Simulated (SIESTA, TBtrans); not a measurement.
# Green-function transport: 9 atomic layers of CdS(001), S-terminated, between Ag(100) leads (relaxed at zero bias, lead layers held), part 2 of 3

A study of how the conductance of 9 atomic layers of CdS(001), S-terminated, between Ag(100) leads (relaxed at zero bias, lead layers held) changes with the level of theory. The current runs along the third cell vector; the first and last atoms are layers of the leads.

SIESTA 5.4.2 and TBtrans 5.4.2; PBE, numerical atomic orbitals (DZP), PseudoDojo norm-conserving files converted to PSML; other levels are named step by step (the session's first sound run).

So far. Step 2 (Relaxing the channel): The path lists 6 of the run's 7 geometries; the energy of the last one is missing from the table. From the first geometry to the last the energy changes by -0.296 eV. Step 3 (The electrode): SIESTA lists orbital radii in bohr. The longest on the lead's atoms, 6.90 bohr, is 3.65 Å, so two such orbitals overlap up to 7.30 Å; the nearest atoms of layers two apart are 10.58 Å apart. The projectors of the pseudopotentials let the Hamiltonian reach a little farther than the overlap.

## (4) The junction at zero bias, case PBE, DZP, periodic

This step: PBE, numerical atomic orbitals (DZP), PseudoDojo norm-conserving files converted to PSML; periodic run of the junction (SIESTA 5.4.2).

System of this step: 9 atomic layers of CdS(001), S-terminated, between Ag(100) leads as built, then relaxed. The cell holds 35 atoms: 26 Ag, 5 S and 4 Cd. Cell: a = 4.150 Å, b = 4.150 Å, c = 39.974 Å, α = 90.0°, β = 90.0°, γ = 90.0°. Regions: left electrode layer, 8 atoms (8 Ag); scattering region, 19 atoms (10 Ag, 5 S and 4 Cd); right electrode layer, 8 atoms (8 Ag). The structure's axis is c.

The junction runs as a periodic cell, and its Hamiltonian is saved for the transmission.

Input file DEV.fdf:

```
SystemLabel DEV
NumberOfAtoms 35
NumberOfSpecies 3
%block ChemicalSpeciesLabel
  1 47 Ag
  2 16 S
  3 48 Cd
%endblock ChemicalSpeciesLabel
LatticeConstant 1.0 Ang
%block LatticeVectors
  4.150000 0.000000 0.000000
  0.000000 4.150000 0.000000
  0.000000 0.000000 39.974272
%endblock LatticeVectors
AtomicCoordinatesFormat Ang
%block AtomicCoordinatesAndAtomicSpecies
  0.000000 0.000000 1.037500 1
  2.075000 2.075000 1.037500 1
  2.075000 0.000000 3.112500 1
  0.000000 2.075000 3.112500 1
  0.000000 0.000000 5.187500 1
  2.075000 2.075000 5.187500 1
  2.075000 0.000000 7.262500 1
  0.000000 2.075000 7.262500 1
  -0.000000 -0.000000 9.281590 1
  2.075000 2.075000 9.293218 1
  2.075000 0.000000 11.262325 1
  -0.000000 2.075000 11.463409 1
  -0.000000 -0.000000 13.064378 2
  2.075000 -0.000000 14.566973 3
  2.075000 2.075000 16.018409 2
  0.000000 2.075000 17.483380 3
  0.000000 0.000000 18.949408 2
  2.075000 0.000000 20.414520 3
  2.075000 2.075000 21.880567 2
  0.000000 2.075000 23.330271 3
  0.000000 -0.000000 24.835552 2
  2.075000 0.000000 26.434378 1
  -0.000000 2.075000 26.637580 1
  -0.000000 0.000000 28.628012 1
  2.075000 2.075000 28.610908 1
  2.075000 -0.000000 30.661334 1
  -0.000000 2.075000 30.659411 1
  0.000000 0.000000 32.711772 1
  2.075000 2.075000 32.711772 1
  2.075000 0.000000 34.786772 1
  0.000000 2.075000 34.786772 1
  0.000000 0.000000 36.861772 1
  2.075000 2.075000 36.861772 1
  2.075000 0.000000 38.936772 1
  0.000000 2.075000 38.936772 1
%endblock AtomicCoordinatesAndAtomicSpecies
XC.Functional GGA
XC.Authors PBE
PAO.BasisSize DZP
PAO.EnergyShift 0.01 Ry
PAO.SplitNorm 0.15
Mesh.Cutoff 300 Ry
ElectronicTemperature 300 K
Spin non-polarized
MaxSCFIterations 200
SCF.MustConverge true
SCF.DM.Tolerance 0.0001
SCF.H.Tolerance 0.001 eV
SCF.Mixer.Method Pulay
SCF.Mixer.Weight 0.05
SCF.Mixer.History 10
WriteMullikenPop 1
%block kgrid.MonkhorstPack
  6 0 0 0.0
  0 6 0 0.0
  0 0 2 0.0
%endblock kgrid.MonkhorstPack
%block TS.Elecs
  Left
  Right
%endblock TS.Elecs
%block TS.Elec.Left
  HS ELEC.TSHS
  DM-init bulk
  chemical-potential Left
  semi-inf-direction -A3
  electrode-position 1
  bulk true
  Eta 0.0001 eV
  Out-of-core true
  tbt.Out-of-core false
%endblock TS.Elec.Left
%block TS.Elec.Right
  HS ELEC.TSHS
  DM-init bulk
  chemical-potential Right
  semi-inf-direction +A3
  electrode-position end -1
  bulk true
  Eta 0.0001 eV
  Out-of-core true
  tbt.Out-of-core false
%endblock TS.Elec.Right
%block TS.ChemPots
  Left
  Right
%endblock TS.ChemPots
%block TS.ChemPot.Left
  mu V/2
  contour.eq
    begin
      C-Left
      T-Left
    end
%endblock TS.ChemPot.Left
%block TS.Contour.C-Left
  part circle
  from -130.0 eV + V/2 to -10 kT + V/2
  points 40
  method g-legendre
%endblock TS.Contour.C-Left
%block TS.Contour.T-Left
  part tail
  from prev to inf
  points 10
  method g-fermi
%endblock TS.Contour.T-Left
%block TS.ChemPot.Right
  mu -V/2
  contour.eq
    begin
      C-Right
      T-Right
    end
%endblock TS.ChemPot.Right
%block TS.Contour.C-Right
  part circle
  from -130.0 eV - V/2 to -10 kT - V/2
  points 40
  method g-legendre
%endblock TS.Contour.C-Right
%block TS.Contour.T-Right
  part tail
  from prev to inf
  points 10
  method g-fermi
%endblock TS.Contour.T-Right
TS.Elecs.Neglect.Principal true
TS.Contours.Eq.Pole 2.5 eV
%block TS.Contours.nEq
  neq
%endblock TS.Contours.nEq
%block TS.Contour.nEq.neq
  part line
  from -|V|/2 - 5 kT to |V|/2 + 5 kT
  delta 0.02 eV
  method mid-rule
%endblock TS.Contour.nEq.neq
Diag.ParallelOverK true
SaveElectrostaticPotential true
DM.UseSaveDM true
SolutionMethod diagon
TS.HS.Save true
```

Launch:

```sh
OMP_NUM_THREADS=1 mpirun -n 4 siesta DEV.fdf > periodic.scf0.out
```

The log of the run:

```text
[set-up: chosen lines alone; mixer, timer, moment and ruler lines and repeats of a warning are left out throughout]
                           *  WELCOME TO SIESTA  *
reinit: Reading from file DEV.fdf
reinit: System Label: DEV
Semicore shell(s) with  8 electrons included in the valence for Ag
Semicore shell(s) with  8 electrons included in the valence for Cd
# WARNING: This information might be incomplete!
siesta: System type = bulk
initatomlists: Number of atoms, orbitals, and projectors:     35   635   630
redata: Spin configuration                          = none
redata: Mesh Cutoff                                 =   300.0000 Ry
redata: Max. number of SCF Iter                     =      200
Total number of electrons:   604.000000
siesta: k-grid: Number of k-points = 46
Attempting to read DM from file... Failed...
InitMesh: MESH = 48 x 48 x 432 = 995328
InitMesh: Mesh cutoff (required, used) =   300.000   322.781 Ry
[...]
iscf     Eharris(eV)        E_KS(eV)     FreeEng(eV)     dDmax    Ef(eV) dHmax(eV)
   scf:    1  -129468.204326  -129982.480138  -129982.508667  1.546382 -0.516564 71.875105
   scf:    2  -126123.049829  -128971.466708  -128971.508330  0.761214 -1.324556225.879427
   scf:    3  -129819.868835  -130119.762577  -130119.788014  0.629197 -1.181173 44.485489
   scf:    4  -130160.739123  -130152.202341  -130152.214034  0.150479 -1.410368 31.463405
   scf:    5  -130168.950657  -130166.397526  -130166.413484  0.050925 -1.448000 16.166945
   scf:    6  -130232.736646  -130202.715979  -130202.735072  0.273774 -1.903305  7.933897
   scf:    7  -130234.435676  -130225.980637  -130225.994035  0.398715 -2.397556  8.930061
   scf:    8  -130228.097188  -130227.197571  -130227.210849  0.032176 -2.382893  5.795439
   scf:    9  -130226.128230  -130227.619448  -130227.632075  0.043062 -2.285649  3.754217
   scf:   10  -130227.944750  -130227.916644  -130227.929039  0.034096 -2.331965  2.825016
   scf:   11  -130228.049141  -130228.018814  -130228.031471  0.008723 -2.370189  1.290737
   scf:   12  -130227.802706  -130227.997009  -130228.010473  0.012798 -2.392446  1.558636
   scf:   13  -130228.058350  -130228.030712  -130228.044067  0.004920 -2.393171  1.025682
   scf:   14  -130228.071860  -130228.057389  -130228.070535  0.006391 -2.395451  0.267203
   scf:   15  -130228.070809  -130228.066817  -130228.079815  0.015481 -2.413395  0.079494
   scf:   16  -130228.067278  -130228.067152  -130228.080130  0.002845 -2.418254  0.065841
   scf:   17  -130228.066867  -130228.067376  -130228.080300  0.003543 -2.424010  0.083829
   scf:   18  -130228.067877  -130228.067735  -130228.080645  0.001557 -2.427786  0.024606
   scf:   19  -130228.067769  -130228.067784  -130228.080683  0.000820 -2.428844  0.049242
   scf:   20  -130228.067910  -130228.067864  -130228.080753  0.000884 -2.430508  0.008902
   scf:   21  -130228.067900  -130228.067884  -130228.080766  0.000382 -2.431191  0.009235
   scf:   22  -130228.067895  -130228.067890  -130228.080771  0.000239 -2.431693  0.006460
   scf:   23  -130228.067893  -130228.067892  -130228.080774  0.000170 -2.432104  0.004651
   scf:   24  -130228.067895  -130228.067894  -130228.080776  0.000160 -2.432423  0.001495
   scf:   25  -130228.067895  -130228.067894  -130228.080776  0.000052 -2.432515  0.001180
   scf:   26  -130228.067895  -130228.067895  -130228.080776  0.000089 -2.432639  0.000652
SCF Convergence by DM+H criterion
max |DM_out - DM_in|         :     0.0000889916
max |H_out - H_in|      (eV) :     0.0006524944
SCF cycle converged after 26 iterations
[...]
siesta: E_KS(eV) =          -130228.0679
[...]
Max    0.140850    constrained
[...]
siesta: Final energy (eV):
siesta:  Band Struct. =  -18999.047358
siesta:       Kinetic =   44725.932942
siesta:       Hartree =  163375.944603
siesta:         Edftu =       0.000000
siesta:       Eso     =       0.000000
siesta:    Ext. field =       0.000000
siesta:         Exch. =  -18375.835690
siesta:         Corr. =   -1076.495738
siesta:     Bulk bias =       0.000000
siesta:   Exch.-corr. =  -19452.331427
siesta:  Ion-electron = -374053.195265
siesta:       Ion-ion =   55175.581253
siesta:       Ekinion =       0.000000
siesta: D3 dispersion =       0.000000
siesta:         Total = -130228.067895
siesta:         Fermi =      -2.432639
[...]
WARNING: BASIS_ENTHALPY and BASIS_HARRIS_ENTHALPY files are deprecated. They will be removed in future releases.
[...]
Job completed
Job completed
```

The job ended after 5.1 min (4 MPI ranks of Arm Neoverse V2, shared host; peak memory 1.4 GiB).

This step gave:

* free energy: -130228.0808 eV
* Fermi energy: -2.433 eV
* orbitals: 635
* lead step: -0.02200 eV

This run is periodic; the leads' self-energies come in only at the next step. Counted from each run's Fermi level, the end layer's on-site energies lie 0.022 eV from those of the bulk electrode, a small step on average.

## (5) T(E) at 0 V, case PBE, DZP, periodic

This step: PBE, numerical atomic orbitals (DZP), PseudoDojo norm-conserving files converted to PSML; Hamiltonian of the periodic cell between leads' self-energies (TBtrans 5.4.2).

T(E) comes from the Green function of the saved Hamiltonian with both leads attached, energy by energy.

Input file TBT.fdf:

```
TS.Voltage 0 eV
TBT.HS DEV.TSHS
%block TBT.k
  12 0 0 0.0
  0 12 0 0.0
  0 0 1 0.0
%endblock TBT.k
%block TBT.Contour.line
  from -1.02 eV to 1.02 eV
  delta 0.04 eV
  method mid-rule
%endblock TBT.Contour.line
TBT.T.Bulk true
TBT.DOS.Gf true
TBT.T.Eig 0
TBT.Elecs.Eta 0.0001 eV
%include DEV.fdf
```

Launch:

```sh
OMP_NUM_THREADS=1 mpirun -n 4 tbtrans TBT.fdf > periodic.tbt0.out
```

The log of the run:

```text
[set-up: chosen lines alone; mixer, timer, moment and ruler lines and repeats of a warning are left out throughout]
                           *  WELCOME TO TBtrans  *
reinit: Reading from file TBT.fdf
reinit: System Label: DEV
tbt: Number of transport k-points = 74
tbt: Electronic temperature (reference)             =  300.0000 K
tbt: No applied bias
tbt:           >> Electrodes <<
tbt: >> Left
tbt:   Chemical shift                               =    0.000000 eV
tbt:   Electronic temperature                       =  300.000000 K
tbt:   Electrode self-energy imaginary Eta          =  0.1000E-03 eV
tbt: >> Right
tbt:   Chemical shift                               =    0.000000 eV
tbt:   Electronic temperature                       =  300.000000 K
tbt:   Electrode self-energy imaginary Eta          =  0.1000E-03 eV
ts:              >> TBtrans contour <<
 Left principal cell is perfect!
 Right principal cell is perfect!
Region (19): [A]-device
  [ 9 -- 27 ]
  [ 1 -- 8 ]
  [ 9 -- 14 ]
  [ 28 -- 35 ]
  [ 21 -- 27 ]
Region (4): [TRI] device region
tbt: [memory] sum of electrode and sparse: 11.451 MB
tbt: Estimated file size of DEV.TBT.nc: 9.194 MB
[...]
Currents (ensure entire Fermi function window):
Left -> Right, V [V] / I [A]:  0.00000     V /  0.00000     A
Left -> Right, V [V] / P [W]:  0.00000     V /  0.00000     W
```

Elapsed: 5.5 min, on 4 MPI ranks; peak memory 0.23 GiB.

Numbers from this step:

```yaml
transmission_at_the_fermi_level: 0.003017
open_channels_of_the_lead: 1.840
conductance: 0.003040 G₀
conductance_per_area: 1.37e12 S/m²
thermopower: -10.03 μV/K
```

One spin. Transmission against energy, zero at the Fermi level:

| energy (eV) | transmission |
| --- | --- |
| -1.000 | 0.00660 |
| -0.920 | 0.00550 |
| -0.800 | 0.00382 |
| -0.720 | 0.00331 |
| -0.600 | 0.00282 |
| -0.520 | 0.00262 |
| -0.440 | 0.00250 |
| -0.320 | 0.00244 |
| -0.240 | 0.00247 |
| -0.160 | 0.00257 |
| -0.040 | 0.00287 |
| 0.000 | 0.00302 |
| 0.040 | 0.00319 |
| 0.160 | 0.00397 |
| 0.240 | 0.00483 |
| 0.320 | 0.00604 |
| 0.440 | 0.00898 |
| 0.520 | 0.0121 |
| 0.600 | 0.0166 |
| 0.720 | 0.0269 |
| 0.800 | 0.0365 |
| 0.920 | 0.0517 |
| 1.000 | 0.0615 |

At the mean Fermi level; k in fractions of b1, b2. Transmission by k, the first 40 of 74 rows:

| k1 | k2 | weight | t |
| --- | --- | --- | --- |
| -0.4167 | 0 | 0.01389 | 0.002788 |
| -0.3333 | 0 | 0.01389 | 0.002948 |
| -0.25 | 0 | 0.01389 | 0.002161 |
| -0.1667 | 0 | 0.01389 | 3.39e-5 |
| -0.08333 | 0 | 0.01389 | 0.04074 |
| 0 | 0 | 0.006944 | 0.1718 |
| 0.5 | 0 | 0.006944 | 0.002552 |
| -0.4167 | 0.08333 | 0.01389 | 0.001051 |
| -0.3333 | 0.08333 | 0.01389 | 0.001123 |
| -0.25 | 0.08333 | 0.01389 | 9.08e-4 |
| -0.1667 | 0.08333 | 0.01389 | 6.13e-5 |
| -0.08333 | 0.08333 | 0.01389 | 0.007749 |
| 0 | 0.08333 | 0.01389 | 0.04081 |
| 0.08333 | 0.08333 | 0.01389 | 0.007749 |
| 0.1667 | 0.08333 | 0.01389 | 6.13e-5 |
| 0.25 | 0.08333 | 0.01389 | 9.08e-4 |
| 0.3333 | 0.08333 | 0.01389 | 0.001123 |
| 0.4167 | 0.08333 | 0.01389 | 0.001051 |
| 0.5 | 0.08333 | 0.01389 | 0.001012 |
| -0.4167 | 0.1667 | 0.01389 | 3.49e-5 |
| -0.3333 | 0.1667 | 0.01389 | 5.26e-5 |
| -0.25 | 0.1667 | 0.01389 | 6.22e-5 |
| -0.1667 | 0.1667 | 0.01389 | 9.48e-5 |
| -0.08333 | 0.1667 | 0.01389 | 6.12e-5 |
| 0 | 0.1667 | 0.01389 | 3.53e-5 |
| 0.08333 | 0.1667 | 0.01389 | 6.12e-5 |
| 0.1667 | 0.1667 | 0.01389 | 9.48e-5 |
| 0.25 | 0.1667 | 0.01389 | 6.22e-5 |
| 0.3333 | 0.1667 | 0.01389 | 5.26e-5 |
| 0.4167 | 0.1667 | 0.01389 | 3.49e-5 |
| 0.5 | 0.1667 | 0.01389 | 3.44e-5 |
| -0.4167 | 0.25 | 0.01389 | 1.09e-5 |
| -0.3333 | 0.25 | 0.01389 | 1.14e-5 |
| -0.25 | 0.25 | 0.01389 | 1.04e-5 |
| -0.1667 | 0.25 | 0.01389 | 6.34e-5 |
| -0.08333 | 0.25 | 0.01389 | 8.95e-4 |
| 0 | 0.25 | 0.01389 | 0.002143 |
| 0.08333 | 0.25 | 0.01389 | 8.95e-4 |
| 0.1667 | 0.25 | 0.01389 | 6.34e-5 |
| 0.25 | 0.25 | 0.01389 | 1.04e-5 |

Mulliken DOS an atom, one spin over height of the atomic layer and energy from the Fermi level.

Ten even steps from '_' (0.004 states/eV) to '@' (0.310 states/eV), each cell a mean:
```
----....__________....------
----....__________....------
----....__________....------
==--....__________....----==
==--....____________..--====
----..______________..----==
==--..______________..------
==--..______________..--==++
----..______________..::--==
----::______________::::----
==--::______________::--==--
==--::______________::--====
==--::______________::--====
==--::______________::::==--
==--::______________::--====
==--::______________::--====
==::::______________::::====
--::::______________::::----
--::::______________--::----
--::--______________--::----
--==%%______________@@==----
--==@@__..______..__@@==----
```
Columns: height of the atomic layer (Å) from 9.29 to 30.7 (not evenly spaced); rows upwards: energy from the Fermi level (eV) from -1 to 1.

One spin. The open channels of the lead by energy, zero at the Fermi level:

energy (eV), open channels of the lead and a bar from the least value:
```
   -1.000       1.53 
   -0.920       1.56 ##
   -0.880       1.56 ##
   -0.800       1.67 #########
   -0.720       1.67 #########
   -0.640       1.67 #########
   -0.600       1.67 #########
   -0.520       1.70 ###########
   -0.440       1.76 ###############
   -0.360       1.81 ###################
   -0.320       1.81 ###################
   -0.240       1.78 #################
   -0.160       1.84 #####################
   -0.120       1.84 #####################
   -0.040       1.84 #####################
    0.000       1.84 #####################
    0.040       1.84 #####################
    0.120       1.78 #################
    0.160       1.78 #################
    0.240       1.87 #######################
    0.320       1.92 ##########################
    0.360       1.98 ##############################
    0.440       1.87 #######################
    0.520       1.92 ##########################
    0.600       1.92 ##########################
    0.640       1.92 ##########################
    0.720       1.92 ##########################
    0.800       1.98 ##############################
    0.880       1.98 ##############################
    0.920       1.92 ##########################
    1.000       1.92 ##########################
```

One spin; device region. Density of states, device against energy, zero at the Fermi level; read off at these points:

| energy (eV) | density of states, device (states/eV) |
| --- | --- |
| -1.000 | 1.75 |
| -0.960 | 2.00 |
| -0.920 | 2.84 |
| -0.880 | 1.48 |
| -0.840 | 1.37 |
| -0.800 | 1.38 |
| -0.720 | 1.31 |
| -0.680 | 1.30 |
| -0.640 | 1.28 |
| -0.560 | 1.40 |
| -0.520 | 1.37 |
| -0.440 | 1.54 |
| -0.400 | 1.50 |
| -0.360 | 1.48 |
| -0.280 | 1.38 |
| -0.240 | 1.36 |
| -0.200 | 1.40 |
| -0.120 | 1.41 |
| -0.080 | 1.41 |
| -0.040 | 1.40 |
| 0.000 | 1.39 |
| 0.040 | 1.38 |
| 0.080 | 1.36 |
| 0.120 | 1.29 |
| 0.200 | 1.31 |
| 0.240 | 1.35 |
| 0.280 | 1.51 |
| 0.320 | 1.54 |
| 0.360 | 1.51 |
| 0.400 | 1.41 |
| 0.440 | 1.31 |
| 0.520 | 1.43 |
| 0.560 | 1.44 |
| 0.640 | 1.45 |
| 0.680 | 1.44 |
| 0.720 | 1.44 |
| 0.800 | 1.45 |
| 0.840 | 1.45 |
| 0.880 | 1.43 |
| 0.960 | 1.48 |
| 1.000 | 1.50 |

The conductance is 0.00304 G0. The thermopower is negative, since T(E) rises through the Fermi level. By hand: With G0 = 2e²/h = 77.48 µS, G = 0.00304 × 77.48 µS = 0.236 µS, a resistance of 4.25 MΩ a cell. Mott's formula S = −(π²k²T/3e) d ln T/dE has the factor 7.33 µV/K × eV at 300 K; T(−0.05 eV) = 0.002839 and T(+0.05 eV) = 0.003247 give a slope of 1.34 per eV and S ≈ -9.84 µV/K, against -10.0 from the full integral. Per area that is a resistance of 0.731 Ω µm². The largest transmission lies at normal incidence, 0.17.

(Continued in part 3 of 3.)

[Logs are printed without paths, hosts, clocks, repeated set-up lines and the standing remarks that a program may print on its own settings, such as how far it seeks lower states.]

[Hosts, paths, dates, database ids (printed as entryN), source tags and the programs' standing remarks are cut or masked in the printed files.]

[The hand estimate by Mott's formula is printed only where it lies within 25 % of the full integral.]
